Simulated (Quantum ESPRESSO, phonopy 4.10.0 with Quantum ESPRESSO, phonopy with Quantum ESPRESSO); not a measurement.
# WS2, 3 layers: zone-centre modes from displaced atoms, part 2 of 2

Is this structure of WS2, 3 layers stable at the zone centre?

Quantum ESPRESSO 7.5; DFT PBEsol+D3, plane waves, GBRV ultrasoft pseudopotentials (first level; the others are named where they enter).

So far. Step 4 (Force constants by phonopy, Quantum ESPRESSO PBEsol+D3 …): The lowest optical mode at Γ lies at 14 cm⁻¹. The 6 lowest optical modes, in which whole layers slide or breathe, lie at 14, 23, 24 and 39 cm⁻¹.

## (7) Force constants by phonopy, Quantum ESPRESSO LDA (own cell)

Level of this step: DFT LDA, scalar-relativistic, plane waves, JTH PAW pseudopotentials (phonopy 4.10.0 with Quantum ESPRESSO).

phonons.py reads:

```python
import numpy as np
import phonopy

ph = phonopy.load('phonopy_disp.yaml', produce_fc=False, is_nac=False)
f = np.load('forces.npy')
ph.forces = f - f.mean(axis=1, keepdims=True)
ph.produce_force_constants()
ph.symmetrize_force_constants()
ph.run_qpoints([[0, 0, 0]])
print('THz', np.round(ph.qpoints.frequencies[0], 3))
ph.set_irreps([0, 0, 0], degeneracy_tolerance=0.05)
ph.show_irreps()
```

Run with:

```sh
> python phonons.py
```

The log of the run:

```text
THz [-0.     0.     0.     0.406  0.406  0.651  0.714  0.714  1.119  8.951
  8.951  8.981  8.981  9.004  9.004 10.754 10.754 10.789 10.789 10.792
 10.792 12.584 12.626 12.669 13.189 13.246 13.257]

-------------------------------
  Irreducible representations
-------------------------------
q-point: [0. 0. 0.]
Point group: -6m2
Point group at q-point: -6m2

Original rotation matrices:

     1         2         3         4         5         6
 --------  --------  --------  --------  --------  --------
  1  0  0  -1  1  0   0 -1  0   1  0  0  -1  1  0   0 -1  0
  0  1  0  -1  0  0   1 -1  0   0  1  0  -1  0  0   1 -1  0
  0  0  1   0  0 -1   0  0  1   0  0 -1   0  0  1   0  0 -1

     7         8         9        10        11        12
 --------  --------  --------  --------  --------  --------
  0 -1  0   1  0  0  -1  1  0   0 -1  0   1  0  0  -1  1  0
 -1  0  0   1 -1  0   0  1  0  -1  0  0   1 -1  0   0  1  0
  0  0 -1   0  0  1   0  0 -1   0  0  1   0  0 -1   0  0  1

Transformation matrix:

 1.000 -0.000  0.000
-0.000  1.000  0.000
 0.000  0.000  1.000

Rotation matrices after transformation matrix:

     E        S3        C3        sgh       C3        S3
 --------  --------  --------  --------  --------  --------
  1  0  0  -1  1  0   0 -1  0   1  0  0  -1  1  0   0 -1  0
  0  1  0  -1  0  0   1 -1  0   0  1  0  -1  0  0   1 -1  0
  0  0  1   0  0 -1   0  0  1   0  0 -1   0  0  1   0  0 -1

    C'2       sgv       C'2       sgv       C'2       sgv
 --------  --------  --------  --------  --------  --------
  0 -1  0   1  0  0  -1  1  0   0 -1  0   1  0  0  -1  1  0
 -1  0  0   1 -1  0   0  1  0  -1  0  0   1 -1  0   0  1  0
  0  0 -1   0  0  1   0  0 -1   0  0  1   0  0 -1   0  0  1

Character table:

  1 (  -0.000): Not found. Try adjusting tolerance value in IRREPS.
    ( 3,   0.0) ( 2, 180.0) ( 0,   0.0) ( 1,   0.0) ( 0,   0.0) ( 2, 180.0)
    ( 1, 180.0) ( 1,   0.0) ( 1, 180.0) ( 1,   0.0) ( 1, 180.0) ( 1,   0.0)

  4 (   0.406): E''
    ( 2,   0.0) ( 1,   0.0) ( 1, 180.0) ( 2, 180.0) ( 1, 180.0) ( 1,   0.0)
    ( 0,   0.0) ( 0,   0.0) ( 0,   0.0) ( 0,   0.0) ( 0,   0.0) ( 0,   0.0)

  6 (   0.651): A1'
    ( 1,   0.0) ( 1,   0.0) ( 1,   0.0) ( 1,   0.0) ( 1,   0.0) ( 1,   0.0)
    ( 1,   0.0) ( 1,   0.0) ( 1,   0.0) ( 1,   0.0) ( 1,   0.0) ( 1,   0.0)

  7 (   0.714): E'
    ( 2,   0.0) ( 1, 180.0) ( 1, 180.0) ( 2,   0.0) ( 1, 180.0) ( 1, 180.0)
    ( 0,   0.0) ( 0,   0.0) ( 0,   0.0) ( 0,   0.0) ( 0,   0.0) ( 0,   0.0)

  9 (   1.119): A2''
    ( 1,   0.0) ( 1, 180.0) ( 1,   0.0) ( 1, 180.0) ( 1,   0.0) ( 1, 180.0)
    ( 1, 180.0) ( 1,   0.0) ( 1, 180.0) ( 1,   0.0) ( 1, 180.0) ( 1,   0.0)

 10 (   8.951): Not found. Try adjusting tolerance value in IRREPS.
    ( 6,   0.0) ( 1,   0.0) ( 3, 180.0) ( 2, 180.0) ( 3, 180.0) ( 1,   0.0)
    ( 0,   0.0) ( 0,   0.0) ( 0,   0.0) ( 0,   0.0) ( 0,   0.0) ( 0,   0.0)

 16 (  10.754): Not found. Try adjusting tolerance value in IRREPS.
    ( 6,   0.0) ( 1, 180.0) ( 3, 180.0) ( 2,   0.0) ( 3, 180.0) ( 1, 180.0)
    ( 0,   0.0) ( 0,   0.0) ( 0,   0.0) ( 0,   0.0) ( 0,   0.0) ( 0,   0.0)

 22 (  12.584): Not found. Try adjusting tolerance value in IRREPS.
    ( 3,   0.0) ( 1,   0.0) ( 3,   0.0) ( 1,   0.0) ( 3,   0.0) ( 1,   0.0)
    ( 1,   0.0) ( 3,   0.0) ( 1,   0.0) ( 3,   0.0) ( 1,   0.0) ( 3,   0.0)

 25 (  13.189): A2''
    ( 1,   0.0) ( 1, 180.0) ( 1,   0.0) ( 1, 180.0) ( 1,   0.0) ( 1, 180.0)
    ( 1, 180.0) ( 1,   0.0) ( 1, 180.0) ( 1,   0.0) ( 1, 180.0) ( 1,   0.0)

 26 (  13.246): Not found. Try adjusting tolerance value in IRREPS.
    ( 2,   0.0) ( 0,   0.0) ( 2,   0.0) ( 0,   0.0) ( 2,   0.0) ( 0,   0.0)
    ( 0,   0.0) ( 2,   0.0) ( 0,   0.0) ( 2,   0.0) ( 0,   0.0) ( 2,   0.0)
```

Worked out from the results:

- highest optical zone-centre mode (no LO-TO term): 442.2 cm⁻¹
- lowest optical zone-centre mode: 13.55 cm⁻¹

No LO-TO term; unit eigenvectors of the mass-weighted matrix. The modes at Γ (shares of kinetic energy by element, %):

```csv
mode,frequency (cm⁻¹),W %,S %
1,0.0,74,26
2,0.0,74,26
3,0.0,74,26
4,13.6,74,26
5,13.6,74,26
6,21.7,74,26
7,23.8,74,26
8,23.8,74,26
9,37.3,75,25
10,298.6,0,100
11,298.6,0,100
12,299.6,0,100
13,299.6,0,100
14,300.3,0,100
15,300.3,0,100
16,358.7,26,74
17,358.7,26,74
18,359.9,26,74
19,359.9,26,74
20,360.0,26,74
21,360.0,26,74
22,419.7,0,100
23,421.2,0,100
24,422.6,0,100
25,439.9,26,74
26,441.8,26,74
27,442.2,25,75
```

The highest optical mode goes from 441.1 cm⁻¹ in the first level to 442.2 cm⁻¹, in a cell 0.6 % smaller. The 6 lowest optical modes, in which whole layers slide or breathe, lie at 14, 22, 24 and 37 cm⁻¹.

## (8) The two compared: Quantum ESPRESSO PBEsol+D3 GBRV ultrasoft 40 (own cell) and Quantum ESPRESSO LDA JTH PAW 40 (own cell)

Modes are matched by rank at each shared wavevector, so modes of unlike symmetry can be paired where their order differs.

Worked out from the results:

```
root-mean-square difference : 2.43 cm⁻¹
largest difference          : 3.74 cm⁻¹
```

The 12 of 24 modes that differ most. Frequencies side by side:

```csv
q (reciprocal lattice),mode,Quantum ESPRESSO PBEsol+D3 GBRV ultrasoft 40 (own cell) (cm⁻¹),Quantum ESPRESSO LDA JTH PAW 40 (own cell) (cm⁻¹)
0 0 0,10,295.8,298.6
0 0 0,11,295.8,298.6
0 0 0,12,296.6,299.6
0 0 0,13,296.6,299.6
0 0 0,14,297.6,300.3
0 0 0,15,297.6,300.3
0 0 0,18,356.9,359.9
0 0 0,19,356.9,359.9
0 0 0,20,356.9,360
0 0 0,21,356.9,360
0 0 0,22,416,419.7
0 0 0,23,417.4,421.2
```

The largest difference on the solved modes is 3.7 cm⁻¹, 0.85 % of the first level's highest frequency, between 416 and 420 cm⁻¹ as paired by rank.

## (9) All levels side by side

Results and cost are set side by side.

Optical modes at the zone centre, no LO-TO term; the CPU times of displaced-cell rows hold their relaxation where they had one. Levels:

| level | volume (Å³/atom) | highest (cm⁻¹) | median (cm⁻¹) | lowest optical (cm⁻¹) | imaginary modes | CPU time (s) |
| --- | --- | --- | --- | --- | --- | --- |
| Quantum ESPRESSO PBEsol+D3 GBRV ultrasoft 40 (own cell) | 28.84 | 441.1 | 327 | 13.8 | 0 | 18804 |
| Quantum ESPRESSO LDA JTH PAW 40 (own cell) | 28.66 | 442.2 | 329.5 | 13.6 | 0 | 13499 |

The highest mode spans 441.1 to 442.2 cm⁻¹ over the rows.

## (10) What came out

* space group after relaxation: P-6m2
* highest and lowest optical mode, Quantum ESPRESSO PBEsol+D3 GBRV ultrasoft 40 (own cell): 441 and 14 cm⁻¹
* highest and lowest optical mode, Quantum ESPRESSO LDA JTH PAW 40 (own cell): 442 and 14 cm⁻¹
* highest optical zone-centre mode (no LO-TO term) (first level): 441.1 cm⁻¹

With Quantum ESPRESSO PBEsol+D3 the optical modes of WS2 at the zone centre run from 14 to 441 cm⁻¹, so it is stable at Γ. Each in its own relaxed cell, Quantum ESPRESSO LDA JTH PAW 40 misses Quantum ESPRESSO PBEsol+D3 GBRV ultrasoft 40 by 0.55 % of its highest frequency (root mean square). The rigid-layer modes lie at 14, 23, 24 and 39 cm⁻¹ with PBEsol+D3; 14, 22, 24 and 37 cm⁻¹ with LDA. The shear modes among them rest on in-plane shifts of a few thousandths of an Å and are less sure than the breathing modes. Where modes are paired by rank, a crossing of modes can hide larger changes than these shares show. No row of the table has an imaginary mode at the zone centre; other wavevectors were not solved. These are harmonic frequencies at zero temperature: anharmonic shifts and linewidths and thermal expansion are left out. Spin-orbit coupling is left out, which can matter for the heavy elements here. The sheet is repeated along c with vacuum between and no cut of the Coulomb interaction. The slab follows the bulk's usual stacking. Volumes include the vacuum, so their changes are changes of area. Without a dispersion term the binding between layers is left to the functional's own error: LDA binds by chance, gradient-corrected functionals hardly bind.

Measured cost of this study's runs, whether or not they are used above (Quantum ESPRESSO, WS2, 9 atoms, k-mesh 9×9×1), all on 16 threads of Arm Neoverse V2, shared host:

| run | level | supercell | wall time |
| --- | --- | --- | --- |
| relax cell and atoms | PBEsol+D3 | – | 11 min |
| forces on displaced supercells | PBEsol+D3 | 1×1×1 | 8.2 min |
| forces on displaced supercells | LDA | 1×1×1 | 6.6 min |

[Host names and launcher messages were left out of these logs when they were recorded.]

[Logs are printed without paths, hosts, clocks, repeated set-up lines and the standing remarks that a program may print on its own settings, such as how far it seeks lower states.]

[Hosts, paths, dates, database ids (printed as entryN), source tags and the programs' standing remarks are cut or masked in the printed files.]
